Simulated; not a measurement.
Entries from a set of simulations; values are calculated unless marked as measured.

### Simulated STM of W2CO2 MXene, 2 layers, AB

The cell holds 10 atoms: 4 O, 4 W and 2 C. Cell: a = 3.091 Å, b = 3.091 Å, c = 28.900 Å, α = 90.0°, β = 90.0°, γ = 120.0°. Vacuum lies along c.

```xyz
10
Lattice="3.0909 0.0000 0.0000 -1.5455 2.6768 0.0000 0.0000 0.0000 28.8999" Properties=species:S:1:pos:R:3
O     0.0000    1.7846    8.5000
W     1.5455    0.8923    9.6401
C     0.0000    0.0000   10.7474
W     0.0000    1.7846   11.8551
O     1.5455    0.8923   12.9918
O     1.5455    0.8923   15.9081
W     0.0000    0.0000   17.0448
C     0.0000    1.7846   18.1525
W     1.5455    0.8923   19.2598
O     0.0000    0.0000   20.3999
```

- method: plane-wave DFT, PBE-D4, built-in PAW; Tersoff-Hamann images (and 1 further level or step)
- program: unnamed code
- settings of one run: cutoff 420 eV, 24×24×1 k-mesh, Fermi-Dirac occupations, smearing width 0.05 eV, surface W2CO2 MXene, 2 layers, AB, biases (-1.2, -2, -2.8, 1.2, 2, 2.8) V, heights (3, 5) Å
- cost: 4 runs, 7.8 min in all on 2 threads of Arm Neoverse N1, shared host (the runs of this entry)
- notes: The program’s warnings: xc potential rough in thin density. The main runs have no spin polarisation; a magnetic state could lie lower and would change these results. Spin-orbit coupling is left out, which matters for the bands of elements this heavy. The MXene’s terminations sit over the metal atoms of its far layer; the site over carbon or nitrogen, which some compounds prefer, was not run.
- work function: 5.84 eV
- filled states, sample bias -1.2 V, setpoint the mean density at 3 Å: corrugation 0.24 Å, highest over O
- filled states, sample bias -1.2 V, setpoint the mean density at 5 Å: corrugation 0.037 Å, highest over O
- filled states, sample bias -2 V, setpoint the mean density at 3 Å: corrugation 0.24 Å, highest over O
- filled states, sample bias -2 V, setpoint the mean density at 5 Å: corrugation 0.039 Å, highest over O
- filled states, sample bias -2.8 V, setpoint the mean density at 3 Å: corrugation 0.27 Å, highest over O
- filled states, sample bias -2.8 V, setpoint the mean density at 5 Å: corrugation 0.045 Å, highest over O
- empty states, sample bias +1.2 V, setpoint the mean density at 3 Å: corrugation 0.22 Å, highest over O
- empty states, sample bias +1.2 V, setpoint the mean density at 5 Å: corrugation 0.039 Å, highest over O
- empty states, sample bias +2 V, setpoint the mean density at 3 Å: corrugation 0.12 Å, highest over O
- empty states, sample bias +2 V, setpoint the mean density at 5 Å: corrugation 0.015 Å, highest over O
- empty states, sample bias +2.8 V, setpoint the mean density at 3 Å: corrugation 0.072 Å, highest over O
- empty states, sample bias +2.8 V, setpoint the mean density at 5 Å: corrugation 0.0100 Å, too flat to name a site

The bright spots lie over O in the filled states and over O in the empty states, with corrugations from 0.0100 to 0.27 Å. Between 3 and 5 Å the density falls as exp(−2κz) with κ from 1.11 to 1.46 Å⁻¹, so the current drops by a factor of 9.1 to 18 per ångström.

[Logs are printed without paths, hosts, clocks, repeated set-up lines and the standing remarks that a program may print on its own settings, such as how far it seeks lower states.]

[Hosts, paths, dates, database ids (printed as entryN), source tags and the programs' standing remarks are cut or masked in the printed files.]
